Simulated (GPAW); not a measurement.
# Calculated records

**STM contrast on 1T-CaBr2 monolayer**

The cell holds 3 atoms: 2 Br and 1 Ca. Cell: a = 4.298 Å, b = 4.298 Å, c = 19.123 Å, α = 90.0°, β = 90.0°, γ = 120.0°. Vacuum lies along c.

| Quantity | Value |
| --- | --- |
| method | GPAW, PAW setups; slab in vacuum (and 1 further level or step) |
| program | GPAW 26.7.0 |
| settings of one run | mode pw, cutoff 400 eV, PBE, k mesh (9, 9), fermi-dirac smearing, smearing width 0.05 eV, nbands 160, dipole on, probe 5.8 Å, height 4 Å, vac 8 Å, STM (-1.5, 2) V |
| cost | 2 runs, 2 min in all on 1 thread of AMD EPYC 9B45 (Zen 5), shared host (the runs of this entry) |
| notes | The layer’s cell and atoms come from the relaxation; spin-orbit coupling and temperature are left out. |
| work function, upper and lower face (Fermi level placed in the gap by the smearing) | 5.055 and 5.060 eV |
| ionisation energy from the upper face (highest filled level on the mesh) | 7.61 eV |
| electron affinity from the upper face (lowest empty Kohn-Sham level on the mesh) | 2.57 eV |
| dipole along the normal | 4.2e-4 e Å |

With plane waves and PBE the ionisation energy from the upper face is 7.61 eV and the Kohn-Sham electron affinity 2.57 eV. The levels nearest the Fermi level on the mesh lie 5.04 eV apart, so the slab is gapped there: the smearing puts the Fermi level inside the gap, and from either face the ionisation energy is the work function plus 2.6 eV. Both are Kohn-Sham levels on the mesh, and semilocal gaps are too small, so the affinity tends to come out too large and the ionisation energy too small.

[Hosts, paths, dates, database ids (printed as entryN), source tags and the programs' standing remarks are cut or masked in the printed files.]
